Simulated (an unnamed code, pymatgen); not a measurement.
## Powder patterns of BaHfSn₃ with pymatgen

Wanted: positions, intensities and indices of the lines of BaHfSn3. A made-up structure: cell and coordinates come from a PBE relaxation of a made-up starting structure.

Library: pymatgen 2026.9.24; kinematic powder neutron diffraction, constant wavelength, bound coherent scattering lengths of natural elements, Lorentz factor 1/(sin² θ cos θ), nuclear scattering alone.

## Run 1: neutrons of λ = 1.909 Å

sample.cif:

```cif
data_sample
_cell_length_a 5.49545
_cell_length_b 5.49545
_cell_length_c 10.72781
_cell_angle_alpha 90.0000
_cell_angle_beta 90.0000
_cell_angle_gamma 90.0000
_space_group_name_H-M_alt 'I4mm'
_space_group_IT_number 107
loop_
_space_group_symop_operation_xyz
  'x,y,z'
  '-y,x,z'
  '-x,-y,z'
  'y,-x,z'
  '-x,y,z'
  'y,x,z'
  'x,-y,z'
  '-y,-x,z'
  'x+1/2,y+1/2,z+1/2'
  '-y+1/2,x+1/2,z+1/2'
  '-x+1/2,-y+1/2,z+1/2'
  'y+1/2,-x+1/2,z+1/2'
  '-x+1/2,y+1/2,z+1/2'
  'y+1/2,x+1/2,z+1/2'
  'x+1/2,-y+1/2,z+1/2'
  '-y+1/2,-x+1/2,z+1/2'
loop_
_atom_site_label
_atom_site_type_symbol
_atom_site_fract_x
_atom_site_fract_y
_atom_site_fract_z
_atom_site_occupancy
  Hf1 Hf 0.000000 0.000000 0.33290 1
  Ba1 Ba 0.500000 0.500000 0.49780 1
  Sn1 Sn 0.500000 0.500000 0.10636 1
  Sn2 Sn 0.500000 0.000000 0.24292 1
```

run.py:

```python
from pymatgen.analysis.diffraction.neutron import NDCalculator
from pymatgen.core import Structure

s = Structure.from_file("sample.cif")
print(s.composition.formula, "|", len(s), "sites | density %.3f g/cm^3" % s.density)
calc = NDCalculator(wavelength=1.909, debye_waller_factors={"Hf": 1.01, "Ba": 1.04, "Sn": 1.1})
pat = calc.get_pattern(s, two_theta_range=(0, 60))
from math import pi
print("  2theta        Q        d        I  hkl")
for tt, d, i, hkls in zip(pat.x, pat.d_hkls, pat.y, pat.hkls):
    if i >= 0.5:
        print(f"{tt:8.3f} {2 * pi / d:8.4f} {d:8.4f} {i:8.2f}  " + " ".join("(" + " ".join(map(str, h["hkl"])) + ")x%d" % h["multiplicity"] for h in hkls))
```

```console
$ python run.py
```

```text
Ba2 Hf2 Sn6 | 10 sites | density 6.888 g/cm^3
  2theta        Q        d        I  hkl
  20.501   1.1714   5.3639    18.50  (0 0 2)x2
  22.507   1.2846   4.8911    13.44  (1 0 1)x8
  28.439   1.6169   3.8859     8.72  (1 1 0)x4
  35.314   1.9966   3.1469    60.76  (1 1 2)x8
  37.139   2.0963   2.9973    65.51  (1 0 3)x8
  40.654   2.2867   2.7477   100.00  (2 0 0)x4
  41.697   2.3428   2.6820     5.46  (0 0 4)x2
  45.947   2.5693   2.4455    15.29  (2 0 2)x8
  46.962   2.6228   2.3956     6.45  (2 1 1)x16
  51.244   2.8466   2.2073    52.67  (1 1 4)x8
  56.232   3.1022   2.0254    60.01  (2 1 3)x16
  57.054   3.1437   1.9986     9.12  (1 0 5)x8
  58.848   3.2339   1.9429    50.15  (2 2 0)x4
  59.647   3.2738   1.9193    11.22  (2 0 4)x8
```

Time and hardware: 1.1 s on 4 threads of Arm Neoverse V2 (shared host), peak memory 0.16 GiB.

14 lines are printed; the strongest is 200 at 40.65° (d = 2.748 Å).

**Reading.** The cell of run 1 is tetragonal, I4mm. All indices obey h+k+l=2n, so the lattice is body-centred (I). The space group sets no further condition on zones or rows. Absences alone leave I4, I-4, I4/m, I422, I4mm, I-4m2, I-42m and I4/mmm; intensities must choose among them.

[Logs are printed without paths, hosts, clocks, repeated set-up lines and the standing remarks that a program may print on its own settings, such as how far it seeks lower states.]

[A formula made up here can match a known compound.]
